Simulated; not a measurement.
**MgI2/MgI2 (1T bilayer): band gap by G0W0 on PBE**

Aim: the quasiparticle gap of MgI2/MgI2 (1T bilayer), starting from PBE.

Program: an electronic-structure code. Level of theory: PBE, then G0W0 on it, plane waves, PAW. Results are calculated unless marked as measured.

## (1) Set-up

The cell holds 6 atoms: 2 Mg and 4 I. Its edges and angles: a = 4.210 Å, b = 4.210 Å, c = 47.000 Å, α = 90.0°, β = 90.0°, γ = 120.0°. It derives from I2Mg1. Regions: layer 1 (MgI2), 3 atoms (1 Mg and 2 I); layer 2 (MgI2), 3 atoms (1 Mg and 2 I). Vacuum lies along c.

Structure file:

```cif
data_structure
_symmetry_space_group_name_H-M 'P 1'
_symmetry_Int_Tables_number 1
_cell_length_a 4.2100
_cell_length_b 4.2100
_cell_length_c 47.0000
_cell_angle_alpha 90.000
_cell_angle_beta 90.000
_cell_angle_gamma 120.000
_cell_volume 721.43
loop_
_atom_site_label
_atom_site_type_symbol
_atom_site_fract_x
_atom_site_fract_y
_atom_site_fract_z
_atom_site_occupancy
Mg1 Mg 0.00000 0.00000 0.43043 1
I2 I 0.33333 0.66667 0.46596 1
I3 I 0.66667 0.33333 0.39489 1
Mg4 Mg 0.33333 0.66667 0.56957 1
I5 I 0.00000 0.00000 0.60511 1
I6 I 0.66667 0.33333 0.53404 1
```

The start is a generated structure, not a measured one. At the settings of the band run the largest force is still 0.10 eV/Å. Spin-orbit coupling is left out unless a step names it. The default PAW set here is soft_2. Its files were made with PBE. The Coulomb interaction is cut off across the vacuum.

## (2) Relaxing the structure

A relaxation at this level of theory: leftover forces would pass straight into the levels.

This step: DFT, PBE-D3(BJ), plane waves, PAW.

Contents of input.yaml:

```yaml
crystal:
  lattice:
    - [4.21, 0.0, 0.0]
    - [-2.105, 3.6459669499, 0.0]
    - [0.0, 0.0, 47.0]
  atoms:
    - { symbol: Mg, position: [0.0, 0.0, 0.4304255319] }
    - { symbol: I, position: [0.3333333333, 0.6666666667, 0.4659574468] }
    - { symbol: I, position: [0.6666666667, 0.3333333333, 0.3948936171] }
    - { symbol: Mg, position: [0.3333333333, 0.6666666667, 0.5695744681] }
    - { symbol: I, position: [0.0, 0.0, 0.6051063829] }
    - { symbol: I, position: [0.6666666667, 0.3333333333, 0.5340425532] }
  periodic: [true, true, false]
kpoints:
  mp_grid: { grid: [6, 6, 1] }
hamiltonian:
  xc: pbe
  dispersion: d3bj
scf:
  occupations: { method: fermi_dirac, width: 0.02 }
relax:
  f_tol: 0.01
  max_steps: 100
  cell: {}
```

Started as:

```sh
> dft run input.yaml --threads 4 --pin off --max-ram 17510MiB --backend cpu --events-out ev --progress --plain --runs-dir out
```

Numbers of over 12 decimals in the logs are rounded to 6 here.

The log of the run:

```text
Engine: dft, aarch64-unknown-linux-gnu
Pseudopotentials: kind: paw
Pseudopotential: Mg, paw, valence charge 10, recommended cutoff 420 eV (normal), Mg.paw
Pseudopotential: I, paw, valence charge 17, recommended cutoff 420 eV (normal), I.paw
Functional definition: PBE
  parameter kappa = 0.804
  parameter beta = 0.066725
  exchange = pbe_x(kappa = kappa, mu = beta*pi^2/3)
  correlation = pbe_c(beta = beta)
Crystal: 6 atoms, lattice volume = 721.427 Å³
Basis set: ecut = 420 eV, 13939 PW (Γ), exchange–correlation on 60×60×640 points (8 copies of the dense FFT grid, shifted against one another)
Bands: 53, of which v1, the nominal top of the filled ones, is band 44 counted from 1 (43 counted from 0)
Symmetry: 6 space group operations
Space group: P3m1 (ITA 156), of the structure as read, at distance tolerance 9.0e-5 Å
k-points: 7 of 36 (time reversal used)
Non-local potential: Mg, projectors of the file, l = 0: 3, l = 1: 2, l = 2: 1
Non-local potential: I, projectors of the file, l = 0: 2, l = 1: 2, l = 2: 2, l = 3: 2
PAW form: soft (Blöchl's): semilocal exchange-correlation on the pseudo side does not see the compensation charge
PAW one-centre angular grid: Mg, 110 points (default); XC on 64 Gauss nodes
PAW one-centre angular grid: I, 590 points (default); XC on 64 Gauss nodes
Initial density: superposition of atomic densities (neutral atoms: chi_scale 0, normalization atom), corrected by the library's trained network
Initial wavefunctions: pseudopotential atomic-orbital guess
Functional: x = pbe(κ = 0.804, μ = 0.219515), c = pbe(β = 0.066725)
SCF iter   1: F=—  HF=-33907.162968 eV  |F-HF|=—  |Δ(HF+E_count)|=         —  Δρ=4.80e-4  dr2=6.89e-3  ethr=1.77e-3  ⟨swp⟩=22.6  Hψ=2599  notcnv=0  defer=2
preconditioner: auto → Resta (q_TF=auto, 1.921 Å⁻¹)  ε∞=1.6  [insulator: Δε(μ)=3.532 eV  Ē_g=9.864 eV  σ=0.020 eV  W_gap=1.00  n_scr=106 (ndim 8)  ℏωp=7.8 eV  f_vac=0.710  D(μ)=0.00/eV (n_scr^D=0)  ε∞_Penn≈1.6  vacuum switching on, ρ_ref=7.1e-3 e/Å³]
SCF iter   2: F=—  HF=-33907.159192 eV  |F-HF|=—  |Δ(HF+E_count)|=   3.78e-3  Δρ=3.06e-4  dr2=2.05e-3  ethr=7.83e-6  ⟨swp⟩=4.7  Hψ=978  notcnv=0  defer=25
SCF iter   3: F=—  HF=-33907.159099 eV  |F-HF|=—  |Δ(HF+E_count)|=   9.38e-5  Δρ=1.52e-4  dr2=2.76e-4  ethr=2.33e-6  ⟨swp⟩=2.7  Hψ=493  notcnv=0  defer=25
SCF iter   4: F=—  HF=-33907.159314 eV  |F-HF|=—  |Δ(HF+E_count)|=   2.15e-4  Δρ=5.66e-5  dr2=3.26e-5  ethr=3.14e-7  ⟨swp⟩=3.3  Hψ=578  notcnv=0  defer=25
SCF iter   5: F=—  HF=-33907.159177 eV  |F-HF|=—  |Δ(HF+E_count)|=   1.36e-4  Δρ=1.78e-5  dr2=2.56e-6  ethr=3.70e-8  ⟨swp⟩=2.9  Hψ=544  notcnv=0  defer=25
SCF iter   6: F=—  HF=-33907.159182 eV  |F-HF|=—  |Δ(HF+E_count)|=   4.14e-6  Δρ=6.06e-6  dr2=9.23e-7  ethr=2.91e-9  ⟨swp⟩=2.9  Hψ=631  notcnv=0  defer=25
SCF iter   7: F=—  HF=-33907.159182 eV  |F-HF|=—  |Δ(HF+E_count)|=   2.38e-8  Δρ=2.68e-6  dr2=1.05e-7  ethr=1.05e-9  ⟨swp⟩=3.3  Hψ=546  notcnv=0  defer=25
SCF iter   8: F=-33907.159182 eV  HF=-33907.159182 eV  |F-HF|=1.14e-7  |Δ(HF+E_count)|=   1.05e-7  Δρ=1.03e-6  dr2=6.41e-9  ethr=1.14e-10  ⟨swp⟩=6.4  Hψ=1285  notcnv=0
SCF 1 converged in 8 iterations: F = -33907.159182 eV  dr2 = 6.41e-9
  greatest PAW one-centre occupation: 1.000 electrons in one spin orbital (limit 2), on the Mg atom at site 3 (counted from 0), in its partial waves of l = 0
relax step   1: F+E_penalty+E_count = -33907.15918183 eV  Δ(F+E_penalty+E_count) = +0.000e0 eV  max|allowed force component| = 2.251e-1 eV/Å  Δτ_max = 0.0000 Å  P = -1.632 N/m  Ω = 721.427 Å³  fix = [c, alpha, beta]  reactions: c -0.000 N/m  (8 SCF iters, dr2 threshold 1.00e-7 eV, accepted)
[...]
relax step   2: F+E_penalty+E_count = -33907.18720802 eV  Δ(F+E_penalty+E_count) = -2.803e-2 eV  max|allowed force component| = 1.762e-1 eV/Å  Δτ_max = 0.1927 Å  P = -0.591 N/m  Ω = 711.602 Å³  energy of the carried Pulay correction = +2.362e-4 eV  fix = [c, alpha, beta]  reactions: c -0.000 N/m  (7 SCF iters, dr2 threshold 6.00e-7 eV, accepted)
[...]
relax step   3: F+E_penalty+E_count = -33907.19916007 eV  Δ(F+E_penalty+E_count) = -1.195e-2 eV  max|allowed force component| = 7.457e-2 eV/Å  Δτ_max = 0.0304 Å  P = -0.582 N/m  Ω = 706.940 Å³  energy of the carried Pulay correction = +3.494e-4 eV  fix = [c, alpha, beta]  reactions: c -0.000 N/m  (5 SCF iters, dr2 threshold 6.00e-7 eV, accepted)
[...]
relax step   4: F+E_penalty+E_count = -33907.20681064 eV  Δ(F+E_penalty+E_count) = -7.651e-3 eV  max|allowed force component| = 1.661e-2 eV/Å  Δτ_max = 0.0259 Å  P = -0.121 N/m  Ω = 695.588 Å³  energy of the carried Pulay correction = +6.282e-4 eV  fix = [c, alpha, beta]  reactions: c -0.000 N/m  (6 SCF iters, dr2 threshold 3.48e-7 eV, accepted)
[...]
relax step   5: F+E_penalty+E_count = -33907.20711952 eV  Δ(F+E_penalty+E_count) = -3.089e-4 eV  max|allowed force component| = 6.391e-3 eV/Å  Δτ_max = 0.0107 Å  P = +0.023 N/m  Ω = 693.854 Å³  energy of the carried Pulay correction = +6.712e-4 eV  fix = [c, alpha, beta]  reactions: c +0.000 N/m  (6 SCF iters, dr2 threshold 1.73e-8 eV, accepted)
[...]
relax step   6: F+E_penalty+E_count = -33907.20642186 eV  Δ(F+E_penalty+E_count) = +6.977e-4 eV  max|allowed force component| = 6.385e-3 eV/Å  Δτ_max = 0.0000 Å  P = +0.024 N/m  Ω = 693.854 Å³  fix = [c, alpha, beta]  reactions: c +0.000 N/m  stress off target by 2.43e-2 N/m on what of the cell is left free  SCF on the basis re-selected at this cell (its energy is not comparable with the rows above)  (6 SCF iters)
basis re-selected at this cell: Δ(F+E_penalty+E_count) = +6.977e-4 eV, ΔP = +0.001 N/m vs the last step (what re-selecting the basis moved, of the pressure what is left beyond the Pulay correction that the steps carried, after the strain that the cell walked since its last selection, with what the two solves' SCF thresholds leave and, on support functions, any second-order correction that the steps lacked; it is no m [...]
SCF converged after 6 iterations
Free energy (F): -33907.206422 eV
Harris-Foulkes:  -33907.206422 eV  (|F-HF|=5.82e-11)
Internal energy: -33907.206422 eV  (E = F + TS)
E sigma→0 (E₀):  -33907.206422 eV
Fermi energy:    -4.557179 eV
--- Per-component energies (eV) ---
  E_band       = -3232.826618
  E_kinetic    = 908.168501
  E_local      = -363535.712761  (includes V_loc(G=0)·N_el)
  E_nonlocal   = -171.205539
  E_hartree    = 180941.571326
  E_xc         = -570.587605
  E_vxc        = -589.711920  (∫ρ·V_xc dr)
  E_paw        = -19852.594351  (= ΣΔE_a)
  E_vpaw       = -1727.507871  (= ΣTr[D̂ρ^β])
  E_aug_tail   = -0.000062  (compensation charges beyond the density's cutoff)
  E_ewald      = 168374.794859
  E_disp       = -1.640790  (pairwise vdW)
  E_smearing   = -0.000000  (= −TS)
  E_closure    = 0.000000  (closes the sum)
  Σ components = -33907.206422   (vs F -33907.206422, Δ=0.00e0)
--- Forces (eV/Å), atoms counted from 1 ---
  atom   1  Mg     0.00000000     0.00000000     0.00033995
  atom   2  I      0.00000000     0.00000000     0.00316073
  atom   3  I      0.00000000    -0.00000000    -0.00638523
  atom   4  Mg     0.00000000    -0.00000000    -0.00008436
  atom   5  I      0.00000000    -0.00000000     0.00630388
  atom   6  I      0.00000000     0.00000000    -0.00333477
  max |Σ_I F_I| component: 2.06e-7 eV/Å
--- 2D stress c σ (N/m, compression-positive) ---
        0.024345       0.000000       0.000000
       -0.000000       0.024345      -0.000000
        0.000000      -0.000000       0.000000
  P = ½ c Tr σ = 0.0243 N/m
--- Relaxed structure (5 steps of the walk, 5 accepted, 1 SCFs on fresh bases) ---
  F+E_penalty+E_count = -33907.20642186 eV   max|allowed force component| = 6.385e-3 eV/Å   (the final SCF, on the basis selected at the relaxed cell)
  cell:  # Å, volume = 693.8537 Å³
    - [4.128761, 0.0, 0]
    - [-2.064380, 3.575612, 0]
    - [0, 0, 47.0]
  atoms:
    - { symbol: Mg, position: [-4.642304550589937e-18, 0, 0.427182] }
    - { symbol: I, position: [0.333333, 0.666667, 0.462853] }
    - { symbol: I, position: [0.666667, 0.333333, 0.391435] }
    - { symbol: Mg, position: [0.333333, 0.666667, 0.572822] }
    - { symbol: I, position: [4.949474812436177e-18, 0, 0.608565] }
    - { symbol: I, position: [0.666667, 0.333333, 0.537144] }
```

Run time: 34 s. Hardware: 4 threads of Arm Neoverse V1, shared host; peak memory 1.1 GiB.

The steps of the relaxation:

```csv
step,energy less that of the first step (eV),largest force component (eV/Å),volume (Å³)
1,0.0000,0.2251,721.43
2,-0.0280,0.1762,711.60
3,-0.0400,0.0746,706.94
4,-0.0476,0.0166,695.59
5,-0.0479,0.0064,693.85
6*,-0.0472,0.0064,693.85
```

Relaxation steps marked * repeat the geometry before them on a plane-wave basis chosen anew for their cell, so energy and pressure can jump there.

The run keeps the 6 symmetry operations that it works with, so distortions that break them were not tested.

| cell as run | before | after | change |
| --- | --- | --- | --- |
| a (Å) | 4.210 | 4.129 | -1.9 % |
| b (Å) | 4.210 | 4.129 | -1.9 % |

The atoms that moved most (Å, along periodic axes as changes of fractional coordinates times the final cell, across vacuum about the mean position):

```
atom     dx     dy      dz  length
  I3  0.000  0.000  -0.163   0.163
  I5  0.000  0.000   0.163   0.163
 Mg4  0.000  0.000   0.153   0.153
 Mg1  0.000  0.000  -0.152   0.152
  I2  0.000  0.000  -0.146   0.146
  I6  0.000  0.000   0.146   0.146
```

Final coordinates:

```xyz
6
Lattice="4.1288 0.0000 0.0000 -2.0644 3.5756 0.0000 0.0000 0.0000 47.0000" Properties=species:S:1:pos:R:3
Mg    0.0000    0.0000   20.0775
I     0.0000    2.3837   21.7541
I     2.0644    1.1919   18.3974
Mg    0.0000    2.3837   26.9226
I     0.0000    0.0000   28.6025
I     2.0644    1.1919   25.2458
```

## (3) Bands along the symmetry lines

The cheap functional maps the bands first; the places of the edges decide which points the dearer methods must see.

This step: DFT, PBE, plane waves, PAW.

The cell differs from the one that the last finished run ended in (c 47.000 → 43.600 Å).

Contents of input.yaml:

```yaml
crystal:
  lattice:
    - [4.1287607801, 0.0, 0.0]
    - [-2.06438039, 3.5756117217, 0.0]
    - [0.0, 0.0, 43.6]
  atoms:
    - { symbol: Mg, position: [0.0, 0.0, 0.4215036239] }
    - { symbol: I, position: [0.3333333333, 0.6666666667, 0.4599560001] }
    - { symbol: I, position: [0.6666666667, 0.3333333333, 0.3829690009] }
    - { symbol: Mg, position: [0.3333333333, 0.6666666667, 0.5785012685] }
    - { symbol: I, position: [0.0, 0.0, 0.6170309991] }
    - { symbol: I, position: [0.6666666667, 0.3333333333, 0.540040629] }
  periodic: [true, true, false]
kpoints:
  mp_grid: { grid: [6, 6, 1] }
  band_path:
    path:
      - [0, 0, 0]
      - [0.5, 0, 0]
      - [0.3333333333333, 0.3333333333333, 0]
      - [0, 0, 0]
    npoints: 10
hamiltonian:
  xc: pbe
scf:
  occupations: { method: fermi_dirac, width: 0.02 }
  n_extra_bands: 6
output:
  eigenvalues: true
  forces: true
  stress: true
  write_density: true
  write_potential: true
  elf: true
  volumetric_format: npy
```

The log of the run:

```text
[...]
Crystal: 6 atoms, lattice volume = 643.660 Å³
Basis set: ecut = 420 eV, 12409 PW (Γ), exchange–correlation on 60×60×600 points (8 copies of the dense FFT grid, shifted against one another)
Bands: 50, of which v1, the nominal top of the filled ones, is band 44 counted from 1 (43 counted from 0)
Symmetry: 6 space group operations
[...]
k-points: 7 of 36 (time reversal used)
[...]
SCF iter   1: F=—  HF=-33905.568697 eV  |F-HF|=—  |Δ(HF+E_count)|=         —  Δρ=5.10e-4  dr2=5.08e-3  ethr=1.77e-3  ⟨swp⟩=23.9  Hψ=2459  notcnv=0
[...]
SCF iter   7: F=-33905.565627 eV  HF=-33905.565626 eV  |F-HF|=1.91e-7  |Δ(HF+E_count)|=   1.52e-7  Δρ=2.11e-6  dr2=6.64e-8  ethr=1.14e-10  ⟨swp⟩=27.4  Hψ=3428  notcnv=0
SCF 1 converged in 7 iterations: F = -33905.565627 eV  dr2 = 6.64e-8
[...]
NSCF: frozen V_eff on 31 k-points
WARN: The input density's exchange-correlation potential varies sharply where the density is thin. Do not read a vacuum level from v_tot or v_xc, or from such a field of the output density. On a cell that repeats whose density bears no net charge and no dipole along the vacuum's axis use v_es (v_loc + v_h of the components); under efield.dipole_correction with no amplitude use v_es + v_field, which holds any external [...]
SCF converged after 7 iterations
Free energy (F): -33905.565627 eV
[...]
Internal energy: -33905.565627 eV  (E = F + TS)
E sigma→0 (E₀):  -33905.565627 eV
Fermi energy:    -4.556979 eV
[...]
--- Forces (eV/Å), atoms counted from 1 ---
  atom   1  Mg     0.00000000     0.00000000    -0.02614364
  atom   2  I     -0.00000000     0.00000000    -0.00669353
  atom   3  I      0.00000000    -0.00000000    -0.10265195
  atom   4  Mg     0.00000000     0.00000000     0.02658077
  atom   5  I      0.00000000     0.00000000     0.10239304
  atom   6  I     -0.00000000     0.00000000     0.00648499
  max |Σ_I F_I| component: 3.03e-5 eV/Å
--- 2D stress c σ (N/m, compression-positive) ---
        1.945622      -0.000000       0.000000
       -0.000000       1.945622       0.000000
        0.000000       0.000000       0.000000
  P = ½ c Tr σ = 1.9456 N/m
--- Band table (eV; the first three rows and the last of 7) ---
  k-point 0: bands = [... 40 lower, -6.3805, -6.3805, -6.3266, -6.3266, -2.3708, -1.8828 (-1.8828°), -1.4303 (-1.4303°), -1.3668 (-1.3668°), ... 2 higher]
  k-point 1: bands = [... 40 lower, -6.8930, -6.6035, -6.4892, -6.4053, -1.6279 (-1.6279°), -1.5064 (-1.5064°), -0.8404 (-0.8404°), -0.7248 (-0.7249°), ... 2 higher]
  k-point 2: bands = [... 40 lower, -7.0810, -6.8005, -6.7602, -6.6448, -2.3233, -2.2038, -0.9825, -0.7619, ... 2 higher]
  k-point 6: bands = [... 40 lower, -7.3516, -7.1720, -7.1646, -6.9946, -1.9716, -1.9145, -0.2631, 0.0122, ... 2 higher]
  ° read free of the cell's end (the report's vacuum.weakly_bound_levels)
```

It took 22 s on 4 threads; peak memory 1.4 GiB; 85 s of CPU time.

Reading the cycles: dr2 is the Hartree energy of the density residual (eV), the measure of convergence; HF is the Harris–Foulkes estimate of the energy, which meets the free energy F at convergence.

Numbers from this step:

```
filled bands                    : 44
gap                             : 3.545 eV
valence top at                  : Γ
conduction bottom at            : M
least direct gap                : 3.956 eV
cell height                     : 43.60 Å
thickness between outer atoms   : 10.21 Å
ionisation potential (top face) : 6.324 eV
electron affinity (top face)    : 2.779 eV
```

The gap is indirect, with the least direct gap 0.41 eV higher.

Electronic bands along the path, in eV, zero at the top of the highest nominally filled band:

```csv
point,band 41,band 42,band 43,band 44,band 45,band 46,band 47,band 48
Γ,-0.05,-0.05,0.00,0.00,3.96,4.44,4.90,4.96
halfway,-0.75,-0.35,-0.30,-0.19,4.46,4.57,5.45,5.66
M,-0.87,-0.66,-0.57,-0.44,3.54,3.69,5.27,5.36
halfway,-1.00,-0.87,-0.72,-0.60,4.10,4.24,5.96,6.05
K,-1.03,-0.85,-0.84,-0.67,4.35,4.41,6.06,6.34
halfway,-0.81,-0.74,-0.52,-0.29,4.74,4.87,5.95,5.96
Γ,-0.05,-0.05,0.00,0.00,3.96,4.44,4.90,4.96
```

Valence density in the ca plane at fractional y = 0.000, with atoms of Mg and I within 0.2 Å of it. It is the smooth field of the valence electrons, not physical close to the nuclei.

Values in units of 1e0 e/Å³, 6 rows by 16 columns, each cell a mean:
```
0.0 0.0 0.0 0.0 0.0 0.0 0.0 0.1 2.4 4.0 0.1 0.0 0.0 0.0 0.0 0.1
0.0 0.0 0.0 0.0 0.0 0.0 0.1 0.2 0.1 0.1 0.2 0.1 0.0 0.1 0.1 0.1
0.0 0.0 0.0 0.0 0.0 0.0 0.1 0.3 0.1 0.1 0.3 0.2 0.0 0.2 0.3 0.1
0.0 0.0 0.0 0.0 0.0 0.0 0.1 0.3 0.1 0.1 0.3 0.2 0.0 0.2 0.3 0.1
0.0 0.0 0.0 0.0 0.0 0.0 0.0 0.1 0.2 0.2 0.1 0.1 0.0 0.1 0.1 0.1
0.0 0.0 0.0 0.0 0.0 0.0 0.0 0.1 4.5 7.5 0.1 0.0 0.0 0.0 0.0 0.1
```
Columns run along c (16.0 Å, from fractional 0.22 to 0.59 of the cell), rows up along a (4.1 Å). Atoms in or near the plane, at fractional coordinates: Mg at (0.42, 0.00).

ELF in the ca plane at fractional y = 0.000, with atoms of Mg and I within 0.2 Å of it. It is the smooth field of the valence electrons, not physical close to the nuclei.

Values, 6 rows by 16 columns, each cell a mean:
```
0.00 0.00 0.00 0.00 0.00 0.01 0.05 0.15 0.19 0.23 0.15 0.06 0.01 0.05 0.08 0.11
0.00 0.00 0.00 0.00 0.01 0.09 0.41 0.60 0.29 0.22 0.60 0.41 0.05 0.40 0.54 0.23
0.00 0.00 0.00 0.00 0.02 0.27 0.69 0.73 0.44 0.35 0.72 0.66 0.10 0.66 0.78 0.45
0.00 0.00 0.00 0.00 0.02 0.23 0.66 0.73 0.44 0.35 0.72 0.63 0.09 0.63 0.76 0.41
0.00 0.00 0.00 0.00 0.00 0.05 0.27 0.47 0.21 0.16 0.47 0.28 0.03 0.27 0.38 0.17
0.00 0.00 0.00 0.00 0.00 0.00 0.03 0.09 0.23 0.26 0.09 0.03 0.01 0.02 0.04 0.12
```
Columns run along c (16.0 Å, from fractional 0.22 to 0.59 of the cell), rows up along a (4.1 Å). Atoms in or near the plane, at fractional coordinates: Mg at (0.42, 0.00).

(Part 1 of 2 ends here.)

[Paths, hosts, dates, memory and timing lines, banners, echoed tables and standing remarks are left out of the program output.]

[Logs are printed without paths, hosts, clocks, repeated set-up lines and the standing remarks that a program may print on its own settings, such as how far it seeks lower states.]

[Runs of the session that timed out or met a known fault of the program may be left out.]

[Cells called generated may have been cut or substituted from an entry of the Crystallography Open Database or the Materials Project.]

[Hosts, paths, dates, database ids (printed as entryN), source tags and the programs' standing remarks are cut or masked in the printed files.]
